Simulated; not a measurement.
**TiSi (model cell, started as wurtzite): phonon inputs changed**

Wanted: the effect of changed and faulty phonon settings on TiSi (model cell, started as wurtzite).

Method: DFT LDA, scalar-relativistic, plane waves, PAW.

Most raw output is cut from this account.

The structure was built from a prototype and need not be the compound's stable phase.

## 1. Starting point

The structure is hexagonal, space group P6_3/mmc (No. 194). The conventional cell has a = 4.304 Å, b = 4.304 Å, c = 4.862 Å, α = 90.00°, β = 90.00°, γ = 120.00°. Nearest to Ti lie 5 Si at 2.43 to 2.49 Å. Si has 5 Ti at 2.43 to 2.49 Å nearest. Farther neighbours are not listed.

## 2. Zone-centre response

The cell comes from relaxations at this level that are not shown. The zone centre comes first: it holds the modes that light can see, as far as symmetry allows. No field response is asked, since the mesh shows no gap.

File input.yaml:

```yaml
crystal:
  lattice:
    - [4.3043016265, 0.0, 0.0]
    - [-2.1521508133, 3.7276345541, 0.0]
    - [0.0, 0.0, 4.861953728]
  atoms:
    - { symbol: Ti, position: [0.3333333333, 0.6666666667, -0.0625] }
    - { symbol: Ti, position: [0.6666666667, 0.3333333333, 0.4375] }
    - { symbol: Si, position: [0.3333333333, 0.6666666667, 0.4375] }
    - { symbol: Si, position: [0.6666666667, 0.3333333333, 0.9375] }
kpoints:
  mp_grid: { grid: [12, 12, 8] }
hamiltonian:
  xc: lda
scf:
  occupations: { method: methfessel_paxton, width: 0.15 }
output:
  eigenvalues: true
phonons:
  method: dfpt
```

Run with:

```sh
$ dft run input.yaml --threads 4 --pin off --max-ram 7168MiB --backend cpu --events-out ev --progress --plain --runs-dir out
```

Elapsed: 47 s, on 4 threads of Arm Neoverse V1, shared host; peak memory 1.5 GiB.

Numbers from this step:

```yaml
volume_per_atom: 19.50 Å³
gap_on_the_k_mesh: 0 eV
sum_rule_residual_before_enforcement: 1.81e-5 eV/Å²
point_group: 6/mmm
highest_optical_mode_at_the_zone_centre_no_lo_to_term: 451.1 cm⁻¹
lowest_optical_zone_centre_mode: 118.4 cm⁻¹
```

Patterns of degenerate modes are one choice out of their space. Modes at Γ, with each element's share of the kinetic energy:

| mode | frequency (cm⁻¹) | symmetry | Ti % | Si % |
| --- | --- | --- | --- | --- |
| 1 | 0.0 | acoustic | 63 | 37 |
| 2 | 0.0 | acoustic | 63 | 37 |
| 3 | 0.0 | acoustic | 63 | 37 |
| 4 | 118.4 | B1g | 64 | 36 |
| 5 | 168.0 | E2g | 65 | 35 |
| 6 | 168.0 | E2g | 65 | 35 |
| 7 | 343.9 | E2g | 35 | 65 |
| 8 | 343.9 | E2g | 35 | 65 |
| 9 | 368.1 | E1u | 37 | 63 |
| 10 | 368.1 | E1u | 37 | 63 |
| 11 | 440.3 | A2u | 37 | 63 |
| 12 | 451.1 | B1g | 36 | 64 |

Displacements in mode 4 (118.4 cm⁻¹), the largest set to 1:
```
Ti1  0.00  0.00  1.00
Ti2  0.00  0.00 -1.00
Si3  0.00  0.00  0.98
Si4  0.00  0.00 -0.98
```

Displacements in mode 5 (168.0 cm⁻¹), the largest set to 1:
```
Ti1 -0.09  1.00  0.00
Ti2  0.09 -1.00  0.00
Si3  0.09 -0.95  0.00
Si4 -0.09  0.95  0.00
```

Before it was imposed, the acoustic sum rule was missed by 1.8e-5 eV/Å². Small misses are needed for a sound result but don't prove that mesh and cutoff are converged. The lowest optical mode is real, 118 cm⁻¹.

## 3. Response at finite wavevector

Stability and thermal properties need the whole zone. Linear response on a 2×2×2 q mesh gives force constants as far as a supercell of that size would.

input.yaml, as its differences from that of step 2:

```diff
@@ -20 +20,9 @@
   method: dfpt
+  qmesh: [2, 2, 2]
+  temperatures: { t_max: 1000, t_step: 50 }
+  qpath:
+    path:
+      - [[0.0, 0.0, 0.0], [0.5, 0.0, 0.0], [0.33333333, 0.33333333, 0.0], [0.0, 0.0, 0.0], [0.0, 0.0, 0.5], [0.5, 0.0, 0.5], [0.33333333, 0.33333333, 0.5], [0.0, 0.0, 0.5]]
+      - [[0.5, 0.0, 0.5], [0.5, 0.0, 0.0]]
+      - [[0.33333333, 0.33333333, 0.5], [0.33333333, 0.33333333, 0.0]]
+    npoints: 10
```

Elapsed: 3 min, on 4 threads; peak memory 1.1 GiB.

This step gave:

* sum-rule residual before enforcement: 2.27e-5 eV/Å²
* lowest frequency on the path: -21.42 cm⁻¹
* highest frequency on the path or at a solved wavevector: 455.8 cm⁻¹
* lowest mode on the q mesh (acoustic modes at Γ apart): -21.42 cm⁻¹

Frequencies (cm⁻¹) solved at each irreducible wavevector; negative means imaginary. Frequencies by wavevector, by row:

| q in reciprocal lattice units | star | mode 1 | mode 2 | mode 3 | mode 4 | mode 10 | mode 11 | mode 12 |
| --- | --- | --- | --- | --- | --- | --- | --- | --- |
| 0 0 0 | 1 | 0 | 0 | 0 | 118.4 | 368.1 | 440.3 | 451.1 |
| 0 0 -0.5 | 1 | 96.9 | 96.9 | 96.9 | 96.9 | 356.4 | 361.3 | 361.3 |
| 0 -0.5 0 | 3 | -21.4 | 76.5 | 106.4 | 157.3 | 384.7 | 447.2 | 455.8 |
| 0 -0.5 -0.5 | 3 | 89.2 | 89.2 | 204.7 | 204.7 | 366.9 | 369.6 | 369.6 |

Symmetry leaves 4 wavevectors to solve. The lowest mode among them, the acoustic zeros apart, lies at q = (0, -0.5, 0) and is imaginary, 21.4i cm⁻¹, so the energy falls along it.

## 4. Test: Raman by displacements

The change under test: Raman by displacements. Against the base run the input also has a cap on SCF iterations.

input.yaml, the sections that differ from step 3:

```yaml
scf:
  occupations: { method: methfessel_paxton, width: 0.15 }
  max_iter: 60
phonons:
  method: fd
  supercell: [1, 1, 1]
  raman: true
# crystal, kpoints, hamiltonian, output: as in step 3
```

Run time: 0.03 s. Hardware: 4 threads; peak memory 0.031 GiB.

The program refused the input before any cycle.

The program's message: “Error: invalid value for `phonons.raman`: set with method: fd — Raman tensors are formed of the response to a field inside a basis, which finite displacements do not solve; remove raman or use method: …”

The fault put into the input: Raman tensors asked of finite displacements.

## 5. Test: first element's mass doubled

The change under test: first element's mass doubled. Force constants stay, and frequencies scale with the masses.

input.yaml, the sections that differ from step 4:

```yaml
scf:
  occupations: { method: methfessel_paxton, width: 0.15 }
phonons:
  method: dfpt
  qmesh: [2, 2, 2]
  temperatures: { t_max: 1000, t_step: 50 }
  qpath:
    path:
      - [[0.0, 0.0, 0.0], [0.5, 0.0, 0.0], [0.33333333, 0.33333333, 0.0], [0.0, 0.0, 0.0], [0.0, 0.0, 0.5], [0.5, 0.0, 0.5], [0.33333333, 0.33333333, 0.5], [0.0, 0.0, 0.5]]
      - [[0.5, 0.0, 0.5], [0.5, 0.0, 0.0]]
      - [[0.33333333, 0.33333333, 0.5], [0.33333333, 0.33333333, 0.0]]
    npoints: 10
  masses: [{ species: Ti, mass: 95.734 }]
# crystal, kpoints, hamiltonian, output: as in step 4
```

The job ended after 3 min (4 threads; peak memory 1.1 GiB; 11 min of CPU time).

This step gave:

| Item | Value |
| --- | --- |
| lowest frequency on the path | -16.91 cm⁻¹ |
| highest frequency on the path or at a solved wavevector | 411.1 cm⁻¹ |
| highest optical mode at the zone centre (no LO-TO term) | 409.9 cm⁻¹ |
| lowest optical zone-centre mode | 92.16 cm⁻¹ |
| lowest mode on the q mesh (acoustic modes at Γ apart) | -16.91 cm⁻¹ |

Frequencies (cm⁻¹) solved at each irreducible wavevector; negative means imaginary. Frequencies by wavevector, by row:

| q in reciprocal lattice units | star | mode 1 | mode 2 | mode 3 | mode 4 | mode 10 | mode 11 | mode 12 |
| --- | --- | --- | --- | --- | --- | --- | --- | --- |
| 0 0 0 | 1 | 0 | 0 | 0 | 92.2 | 332.3 | 397.5 | 409.9 |
| 0 0 -0.5 | 1 | 75.4 | 75.4 | 75.4 | 75.4 | 323.6 | 360.8 | 360.8 |
| 0 -0.5 0 | 3 | -16.9 | 60 | 83.3 | 120.9 | 344.4 | 404.1 | 411.1 |
| 0 -0.5 -0.5 | 3 | 69.8 | 69.8 | 148.9 | 148.9 | 334.2 | 366.2 | 366.2 |

With first element's mass doubled the modes on the same q mesh, paired by rank, move by up to 89.4 cm⁻¹.

## 6. Test: a typed displacement of 0.08 Å

The change under test: a typed displacement of 0.08 Å. A short step drowns in force noise and a long one picks up anharmonic terms. Against the base run the input also has finite displacements, to which this key belongs, in place of linear response, in the unit cell.

input.yaml, the sections that differ from step 5:

```yaml
phonons:
  method: fd
  supercell: [1, 1, 1]
  amplitude: 0.08
# crystal, kpoints, hamiltonian, scf, output: as in step 5
```

The job ended after 2.8 min (4 threads; peak memory 0.78 GiB).

This step gave:

| Property | Result |
| --- | --- |
| sum-rule residual before enforcement | 4.52e-4 eV/Å² |
| highest optical mode at the zone centre (no LO-TO term) | 451.2 cm⁻¹ |
| lowest optical zone-centre mode | 118.4 cm⁻¹ |

Patterns of degenerate modes are one choice out of their space. Modes at Γ, with each element's share of the kinetic energy:

| mode | frequency (cm⁻¹) | symmetry | Ti % | Si % |
| --- | --- | --- | --- | --- |
| 1 | 0.0 | acoustic | 63 | 37 |
| 2 | 0.0 | acoustic | 63 | 37 |
| 3 | 0.0 | acoustic | 63 | 37 |
| 4 | 118.4 | B1g | 64 | 36 |
| 5 | 168.0 | E2g | 65 | 35 |
| 6 | 168.0 | E2g | 65 | 35 |
| 7 | 344.0 | E2g | 35 | 65 |
| 8 | 344.0 | E2g | 35 | 65 |
| 9 | 368.1 | E1u | 37 | 63 |
| 10 | 368.1 | E1u | 37 | 63 |
| 11 | 440.3 | A2u | 37 | 63 |
| 12 | 451.2 | B1g | 36 | 64 |

With finite displacements and a typed displacement of 0.08 Å in place of linear response, the modes at Γ move by up to 0.1 cm⁻¹. The program judged the typed step too long and went on with 0.01 Å, as its log says.

## 7. Summary of results

| Quantity | Value |
| --- | --- |
| highest optical mode at the zone centre (no LO-TO term), base | 451 cm⁻¹ |
| lowest optical zone-centre mode, base | 118 cm⁻¹ |
| highest optical mode at the zone centre (no LO-TO term), first element's mass doubled | 410 cm⁻¹ |
| lowest optical zone-centre mode, first element's mass doubled | 92.2 cm⁻¹ |
| highest optical mode at the zone centre (no LO-TO term), a typed displacement of 0.08 Å | 451 cm⁻¹ |
| lowest optical zone-centre mode, a typed displacement of 0.08 Å | 118 cm⁻¹ |

Of the tests that ran, the largest move (89.4 cm⁻¹) comes with first element's mass doubled. With Raman by displacements the run was refused at the start: Raman tensors asked of finite displacements. With first element's mass doubled the modes on the same q mesh, paired by rank, move by up to 89.4 cm⁻¹. With finite displacements and a typed displacement of 0.08 Å in place of linear response, the modes at Γ move by up to 0.1 cm⁻¹. The program judged the typed step too long and went on with 0.01 Å, as its log says. The base run itself has imaginary modes: it ran to its end, but the structure is not a minimum. The q mesh stands for a supercell only 8.6 Å across, so branches between the solved wavevectors are rough. The relaxed cell left the space group of the starting entry, even within 0.1 Å, so it may not be the phase that the entry, or a measurement on it, describes. With no gap, or one that is small against the smearing, the frequencies hang on the k mesh and the smearing, most of all near Kohn anomalies. The starting cell was built on a prototype and not taken from a measurement, so the phase need not exist. These are harmonic frequencies at zero temperature: anharmonic shifts, linewidths and thermal expansion are left out.

[Logs are printed without paths, hosts, clocks, repeated set-up lines and the standing remarks that a program may print on its own settings, such as how far it seeks lower states.]

[Hosts, paths, dates, database ids (printed as entryN), source tags and the programs' standing remarks are cut or masked in the printed files.]
